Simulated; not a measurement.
# Moving the knobs of a GW run on SiS2 (1T monolayer)

A base run on SiS2 (1T monolayer), then changed inputs.

Method: G0W0 on PBE, plane waves, PAW; PAW set soft_1.

In doubt: GW ran without a cut-off Coulomb interaction for the vacuum (step 4), so the values of those runs are not to be relied on.

## 1. Starting point

The cell holds 3 atoms: 1 Si and 2 S. Its edges and angles: a = 3.301 Å, b = 3.301 Å, c = 28.500 Å, α = 90.0°, β = 90.0°, γ = 120.0°. Vacuum lies along c.

The structure was relaxed with PBE. The runs that relaxed it are not among those shown. The Coulomb interaction is cut off across the vacuum.

## 2. The base run: 3×3×1 mesh, 242 empty bands, screening to 54 eV, PAW set soft_1 files

Now the one-shot GW correction: screening in the RPA, then the self-energy of the levels asked for. This step takes PAW set soft_1 files.

File input.yaml:

```yaml
crystal:
  lattice:
    - [3.3007335423, 0.0, 0.0]
    - [-1.6503667711, 2.8585190987, 0.0]
    - [0.0, 0.0, 28.5]
  atoms:
    - { symbol: Si, position: [0.0, 0.0, 0.5] }
    - { symbol: S, position: [0.3333333333, 0.6666666667, 0.5464422457] }
    - { symbol: S, position: [0.6666666667, 0.3333333333, 0.4535577543] }
  periodic: [true, true, false]
kpoints:
  mp_grid: { grid: [3, 3, 1] }
hamiltonian:
  xc: pbe
  pseudopotentials: { kind: paw, paw: { folder: soft_1 } }
scf:
  occupations: { method: fixed }
gw:
  n_empty_bands: 242
  ecut_chi: 54.0
  qp_bands: [v2, c2]
  qp_kpoints: band_edges
  screening: { model: contour_deformation }
```

Started as:

```sh
$ dft run input.yaml --threads 4 --pin off --max-ram 17510MiB --backend cpu --events-out ev --progress --plain --runs-dir out
```

Numbers of over 12 decimals in the logs are rounded to 6 here.

Output:

```text
Engine: dft, aarch64-unknown-linux-gnu
Pseudopotentials: kind: paw
Pseudopotential: Si, paw, valence charge 4, recommended cutoff 420 eV (normal), soft_1/Si.paw
Pseudopotential: S, paw, valence charge 6, recommended cutoff 420 eV (normal), soft_1/S.paw
Functional definition: PBE
  parameter kappa = 0.804
  parameter beta = 0.066725
  exchange = pbe_x(kappa = kappa, mu = beta*pi^2/3)
  correlation = pbe_c(beta = beta)
Crystal: 3 atoms, lattice volume = 268.903 Å³
Basis set: ecut = 420 eV, 5363 PW (Γ)
Bands: 12, of which v1, the nominal top of the filled ones, is band 8 counted from 1 (7 counted from 0)
Symmetry: 12 space group operations
Space group: P-3m1 (ITA 164), of the structure as read, at distance tolerance 6.5e-5 Å
k-points: 3 of 9
Non-local potential: Si, projectors of the file, l = 0: 2, l = 1: 2, l = 2: 1
Non-local potential: S, projectors of the file, l = 0: 2, l = 1: 2, l = 2: 1
PAW form: soft (Blöchl's): semilocal exchange-correlation on the pseudo side does not see the compensation charge
PAW one-centre angular grid: Si, 110 points (default); XC on 64 Gauss nodes
PAW one-centre angular grid: S, 110 points (default); XC on 64 Gauss nodes
Initial density: superposition of atomic densities (neutral atoms: chi_scale 0, normalization atom)
Initial wavefunctions: pseudopotential atomic-orbital guess
Functional: x = pbe(κ = 0.804, μ = 0.219515), c = pbe(β = 0.066725)
SCF iter   1: F=—  HF=-2441.403912 eV  |F-HF|=—  |Δ(HF+E_count)|=         —  Δρ=2.08e-2  dr2=1.19e0  ethr=3.10e-3  ⟨swp⟩=9.0  Hψ=329  notcnv=0  defer=5
preconditioner: auto → none  [insulator: Δε(μ)=2.763 eV  Ē_g=10.888 eV  n_scr=14 (ndim 8)  ℏωp=9.1 eV  f_vac=0.754  ε∞_Penn≈1.7]
SCF iter   2: F=—  HF=-2441.084571 eV  |F-HF|=—  |Δ(HF+E_count)|=   3.19e-1  Δρ=8.64e-3  dr2=1.11e-1  ethr=3.10e-3  ⟨swp⟩=3.3  Hψ=100  notcnv=0  defer=5
SCF iter   3: F=—  HF=-2441.079615 eV  |F-HF|=—  |Δ(HF+E_count)|=   4.96e-3  Δρ=3.14e-3  dr2=1.99e-2  ethr=6.92e-4  ⟨swp⟩=3.0  Hψ=72  notcnv=0  defer=5
SCF iter   4: F=—  HF=-2441.082231 eV  |F-HF|=—  |Δ(HF+E_count)|=   2.62e-3  Δρ=1.12e-3  dr2=1.42e-2  ethr=1.24e-4  ⟨swp⟩=4.7  Hψ=94  notcnv=0  defer=5
SCF iter   5: F=—  HF=-2441.078897 eV  |F-HF|=—  |Δ(HF+E_count)|=   3.33e-3  Δρ=2.36e-4  dr2=1.33e-4  ethr=8.85e-5  ⟨swp⟩=3.0  Hψ=62  notcnv=0  defer=5
SCF iter   6: F=—  HF=-2441.078925 eV  |F-HF|=—  |Δ(HF+E_count)|=   2.80e-5  Δρ=1.32e-4  dr2=1.22e-4  ethr=8.29e-7  ⟨swp⟩=4.7  Hψ=121  notcnv=0  defer=5
SCF iter   7: F=—  HF=-2441.078901 eV  |F-HF|=—  |Δ(HF+E_count)|=   2.37e-5  Δρ=7.37e-5  dr2=4.17e-5  ethr=7.62e-7  ⟨swp⟩=1.0  Hψ=36  notcnv=0  defer=5
SCF iter   8: F=—  HF=-2441.078896 eV  |F-HF|=—  |Δ(HF+E_count)|=   5.10e-6  Δρ=1.56e-5  dr2=8.25e-7  ethr=2.61e-7  ⟨swp⟩=3.0  Hψ=62  notcnv=0  defer=5
[...]
NSCF: frozen V_eff on 3 k-points
G₀W₀ screening: q 1/3
[... further progress lines ...]
NSCF: frozen V_eff on 1 k-points
SCF converged after 10 iterations
Free energy (F): -2441.078896 eV
Harris-Foulkes:  -2441.078896 eV  (|F-HF|=3.28e-8)
Internal energy: -2441.078896 eV  (E = F + TS)
E sigma→0 (E₀):  -2441.078896 eV
Fermi energy:    -6.740142 eV
--- Per-component energies (eV) ---
  E_band       = -189.000272
  E_kinetic    = 258.224576
  E_local      = -14111.095987  (includes V_loc(G=0)·N_el)
  E_nonlocal   = 89.019548
  E_hartree    = 6905.467486
  E_xc         = -235.611809
  E_vxc        = -215.127829  (∫ρ·V_xc dr)
  E_paw        = -1728.540961  (= ΣΔE_a)
  E_vpaw       = -20.963320  (= ΣTr[D̂ρ^β])
  E_aug_tail   = 0.000031  (compensation charges beyond the density's cutoff)
  E_ewald      = 6381.458220
  E_smearing   = -0.000000  (= −TS)
  E_closure    = 0.000000  (closes the sum)
  Σ components = -2441.078896   (vs F -2441.078896, Δ=0.00e0)
--- Band table (eV) ---
  k-point 0: bands = [... 4 lower, -6.8002, -6.8002, -6.7496, -6.7496, -2.5570, -1.8492, -1.1977, -1.1977]
  k-point 1: bands = [... 4 lower, -9.2384, -8.9643, -7.2025, -6.7401, -4.2848, -1.0670, -0.6807, 0.4808]
  k-point 2: bands = [... 4 lower, -11.1564, -10.6892, -7.3991, -7.3991, -3.2377, 0.1512, 0.1512, 1.4325]
--- G₀W₀: contour deformation, 6 samples at zero and on the imaginary axis and 1 off it, 9 q-points, 242 empty bands' worth ---
  eigenvalues of the whole cell's RPA ε∞ on this k-mesh (on a slab, of 1 + 4πα/V) = 1.1539, 3.4461, 3.4461; static W/v taken at q = 0 is 0.483259
  bands read: the sum over 250 bands ends inside a degenerate multiplet in 1 slot, whose members it reads at an even weight; the widest, k=2: bands 250 to 251 (counted from 1) at 1/2 each
  gw.qp_kpoints: band_edges: 2 of 3 stored k-points solved, in 1 pass; an edge of the gap read off the rows below is read off those points alone
    valence top: of the k-points left out ik 2 came nearest to being solved in a further pass, in band 8 (counted from 1, as in the quasiparticle table): it holds the edge there only if its correction is more favourable than any solved in that band by at least 0.659 eV; those differ by 0.064 eV
    conduction bottom: of the k-points left out ik 2 came nearest to being solved in a further pass, in band 9 (counted from 1, as in the quasiparticle table): it holds the edge there only if its correction is more favourable than any solved in that band by at least 1.047 eV; those differ by 0.097 eV
    ik  band        ε_KS         Σx   Σc(E_QP)       V_xc       Z   E_QP_lin       E_QP  E_QP is
     0     7     -6.7496   -18.7803     2.5762   -15.8498  0.7491    -7.1062    -7.1039  root
     0     8     -6.7496   -18.7803     2.5762   -15.8498  0.7491    -7.1062    -7.1039  root
     0     9     -2.5570    -9.5309    -4.1937   -14.5903  0.7636    -1.6883    -1.6914  root
     0    10     -1.8492    -8.1083    -4.5501   -13.5151  0.7951    -0.9512    -0.9926  root
     1     7     -7.2025   -17.7361     2.5992   -14.7295  0.7426    -7.6136    -7.6099  root
     1     8     -6.7401   -18.4030     2.4406   -15.6720  0.7445    -7.0322    -7.0305  root
     1     9     -4.2848    -8.8771    -3.7325   -13.3779  0.7648    -3.5059    -3.5165  root
     1    10     -1.0670    -6.1316    -4.1738   -10.9505  0.7737    -0.4165    -0.4219  root
```

Run time: 8.2 s. Hardware: 4 threads of Arm Neoverse V1, shared host; peak memory 0.9 GiB.

Numbers from this step:

- bands summed: 250
- plane waves in the screening matrix: 197
- q-points in the mesh: 9
- G0W0 gap on the mesh: 3.514 eV
- k of the valence top: 0, 0.3333, 0
- k of the conduction bottom: 0, 0.3333, 0
- starting gap on the mesh: 2.455 eV
- Z at the valence top: 0.7445
- Z at the conduction bottom: 0.7648
- least direct G0W0 gap on the computed points: 3.514 eV

The gap on the mesh goes from 2.46 eV to 3.51 eV, a correction of +1.06 eV. Between the two edge states, bare exchange in place of the xc potential would open the gap by 7.23 eV, and correlation takes back 6.17 eV.

## 3. Variant: taller cell

The cell differs from the one that the last finished run ended in (c 28.500 → 40.500 Å).

input.yaml, the sections that differ from step 2:

```yaml
crystal:
  lattice:
    - [3.3007335423, 0.0, 0.0]
    - [-1.6503667711, 2.8585190987, 0.0]
    - [0.0, 0.0, 40.5]
  atoms:
    - { symbol: Si, position: [0.0, 0.0, 0.5] }
    - { symbol: S, position: [0.3333333333, 0.6666666667, 0.5326815803] }
    - { symbol: S, position: [0.6666666667, 0.3333333333, 0.4673184197] }
  periodic: [true, true, false]
gw:
  n_empty_bands: 344
  ecut_chi: 54.0
  qp_bands: [v2, c2]
  qp_kpoints: band_edges
  screening: { model: contour_deformation }
# kpoints, hamiltonian, scf: as in step 2
```

Output:

```text
[...]
Crystal: 3 atoms, lattice volume = 382.126 Å³
Basis set: ecut = 420 eV, 7611 PW (Γ)
Bands: 12, of which v1, the nominal top of the filled ones, is band 8 counted from 1 (7 counted from 0)
[... 1 set-up line as in the run before ...]
[...]
k-points: 3 of 9
[...]
SCF iter   1: F=—  HF=-2441.403711 eV  |F-HF|=—  |Δ(HF+E_count)|=         —  Δρ=1.75e-2  dr2=1.19e0  ethr=3.10e-3  ⟨swp⟩=9.7  Hψ=333  notcnv=0  defer=5
[...]
SCF iter   8: F=-2441.078936 eV  HF=-2441.078936 eV  |F-HF|=6.32e-10  |Δ(HF+E_count)|=   1.21e-7  Δρ=1.04e-6  dr2=3.76e-9  ethr=6.25e-10  ⟨swp⟩=15.0  Hψ=298  notcnv=0
SCF 1 converged in 8 iterations: F = -2441.078936 eV  dr2 = 3.76e-9
[...]
NSCF: frozen V_eff on 3 k-points
G₀W₀ screening: q 1/3
[... further progress lines ...]
[...]
SCF converged after 8 iterations
Free energy (F): -2441.078936 eV
[...]
Internal energy: -2441.078936 eV  (E = F + TS)
E sigma→0 (E₀):  -2441.078936 eV
Fermi energy:    -6.740297 eV
[...]
--- Band table (eV) ---
  k-point 0: bands = [... 4 lower, -6.8003, -6.8003, -6.7498, -6.7498, -2.5573, -1.8494, -1.1978, -1.1978]
  k-point 1: bands = [... 4 lower, -9.2385, -8.9645, -7.2027, -6.7403, -4.2850, -1.0672, -0.6809, 0.4806]
  k-point 2: bands = [... 4 lower, -11.1566, -10.6893, -7.3992, -7.3992, -3.2378, 0.1511, 0.1511, 1.4324]
[...]
0     7     -6.7498   -18.7803     2.5770   -15.8498  0.7492    -7.1057    -7.1034  root
     0     8     -6.7498   -18.7803     2.5770   -15.8498  0.7492    -7.1057    -7.1034  root
     0     9     -2.5573    -9.5308    -4.1940   -14.5902  0.7638    -1.6888    -1.6921  root
     0    10     -1.8494    -8.1083    -4.5510   -13.5151  0.7945    -0.9531    -0.9938  root
     1     7     -7.2027   -17.7361     2.5986   -14.7296  0.7426    -7.6142    -7.6105  root
     1     8     -6.7403   -18.4030     2.4413   -15.6720  0.7446    -7.0316    -7.0299  root
     1     9     -4.2850    -8.8771    -3.7328   -13.3779  0.7648    -3.5065    -3.5171  root
     1    10     -1.0672    -6.1316    -4.1751   -10.9506  0.7738    -0.4180    -0.4234  root
```

It took 21 s on 4 threads; peak memory 1.6 GiB.

The G0W0 gap on the mesh is 3.513 eV.

Against the base:

```
        setting  base  variant
    empty bands   242      344
cell height (Å)  28.5     40.5
```

```
                                    quantity  variant   base
                    starting gap on the mesh    2.455  2.455
                        G0W0 gap on the mesh    3.513  3.514
least direct G0W0 gap on the computed points    3.513  3.514
                        Z at the valence top    0.745  0.744
                  Z at the conduction bottom    0.765  0.765
```

## 4. Variant: repeated sheets, Coulomb interaction not cut

The cell differs from the one that the last finished run ended in (c 40.500 → 10.600 Å).

input.yaml, the sections that differ from step 3:

```yaml
crystal:
  lattice:
    - [3.3007335423, 0.0, 0.0]
    - [-1.6503667711, 2.8585190987, 0.0]
    - [0.0, 0.0, 10.6]
  atoms:
    - { symbol: Si, position: [0.0, 0.0, 0.5] }
    - { symbol: S, position: [0.3333333333, 0.6666666667, 0.6248683021] }
    - { symbol: S, position: [0.6666666667, 0.3333333333, 0.3751316979] }
  periodic: [true, true, true]
gw:
  n_empty_bands: 90
  ecut_chi: 54.0
  qp_bands: [v2, c2]
  qp_kpoints: band_edges
  screening: { model: contour_deformation }
# kpoints, hamiltonian, scf: as in step 3
```

Output:

```text
[...]
Crystal: 3 atoms, lattice volume = 100.013 Å³
Basis set: ecut = 420 eV, 1979 PW (Γ)
Bands: 12, of which v1, the nominal top of the filled ones, is band 8 counted from 1 (7 counted from 0)
[... 1 set-up line as in the run before ...]
[...]
k-points: 3 of 9
[...]
SCF iter   1: F=—  HF=-2441.405264 eV  |F-HF|=—  |Δ(HF+E_count)|=         —  Δρ=3.43e-2  dr2=1.20e0  ethr=3.10e-3  ⟨swp⟩=6.0  Hψ=255  notcnv=0  defer=3
[...]
SCF iter   9: F=-2441.077843 eV  HF=-2441.077843 eV  |F-HF|=5.00e-9  |Δ(HF+E_count)|=   4.23e-8  Δρ=2.54e-6  dr2=8.37e-9  ethr=6.25e-10  ⟨swp⟩=8.3  Hψ=233  notcnv=0
SCF 1 converged in 9 iterations: F = -2441.077843 eV  dr2 = 8.37e-9
[...]
G₀W₀ screening: q 1/3
[... further progress lines ...]
[...]
SCF converged after 9 iterations
Free energy (F): -2441.077843 eV
[...]
Internal energy: -2441.077843 eV  (E = F + TS)
E sigma→0 (E₀):  -2441.077843 eV
Fermi energy:    0.089278 eV
[...]
--- Band table (eV) ---
  k-point 0: bands = [... 4 lower, 0.0293, 0.0293, 0.0798, 0.0798, 4.2459, 4.9802, 5.6317, 5.6317]
  k-point 1: bands = [... 4 lower, -2.4094, -2.1349, -0.3727, 0.0893, 2.5443, 5.7688, 6.1635, 7.3100]
  k-point 2: bands = [... 4 lower, -4.3270, -3.8599, -0.5700, -0.5700, 3.5908, 6.9857, 6.9857, 8.2699]
[...]
0     7      0.0798   -18.8442     2.7492   -15.8497  0.7531    -0.1664    -0.1654  root
     0     8      0.0798   -18.8442     2.7492   -15.8497  0.7531    -0.1664    -0.1654  root
     0     9      4.2459    -9.2016    -4.2044   -14.2211  0.7707     5.0711     5.0611  root
     0    10      4.9802    -8.1003    -4.5873   -13.5151  0.8015     5.8471     5.8077  root
     1     7     -0.3727   -17.9669     2.8399   -14.7337  0.7456    -0.7691    -0.7659  root
     1     8      0.0893   -18.5442     2.6470   -15.6720  0.7482    -0.1369    -0.1360  root
     1     9      2.5443    -8.8049    -3.8085   -13.3765  0.7688     3.3166     3.3075  root
     1    10      5.7688    -6.1584    -4.2933   -11.1116  0.7755     6.4334     6.4287  root
```

Run time: 1.3 s. Hardware: 4 threads; peak memory 0.33 GiB.

Against the base:

```
        setting               base  variant
    empty bands                242       90
cell height (Å)               28.5     10.6
Coulomb cut-off  across the vacuum     none
```

```
                                    quantity  variant   base
                    starting gap on the mesh    2.455  2.455
                        G0W0 gap on the mesh    3.443  3.514
least direct G0W0 gap on the computed points    3.443  3.514
                        Z at the valence top    0.748  0.744
                  Z at the conduction bottom    0.769  0.765
```

## 5. What came out

- base: 3.51 eV, 8.2 s
- taller cell: 3.51 eV, 21 s
- repeated sheets, Coulomb interaction not cut: 3.44 eV, 1.3 s

**Reading.** Taller cell: the gap moves by −0.001 eV and the time by a factor of 2.6. The variant differs from the base in empty bands and cell height together, so the change can't be laid to one of them. Repeated sheets, Coulomb interaction not cut: the gap moves by −0.07 eV and the time by a factor of 0.15; such settings are too crude to quote. The variant differs from the base in empty bands, cell height and Coulomb cut-off together, so the change can't be laid to one of them. All runs here use a coarse mesh and modest cutoffs; they test settings and are not final values. Mesh or cutoff lie under what a gap needs, so these runs test behaviour and cost; their gaps are not to be quoted. The mesh in the plane is coarse for a sheet; gap and any exciton binding can still move on denser ones.

[Paths, hosts, dates, memory and timing lines, banners, echoed tables and standing remarks are left out of the program output.]

[Logs are printed without paths, hosts, clocks, repeated set-up lines and the standing remarks that a program may print on its own settings, such as how far it seeks lower states.]

[Runs of the session that timed out or met a known fault of the program may be left out.]

[Cells called generated may have been cut or substituted from an entry of the Crystallography Open Database or the Materials Project.]

[Hosts, paths, dates, database ids (printed as entryN), source tags and the programs' standing remarks are cut or masked in the printed files.]
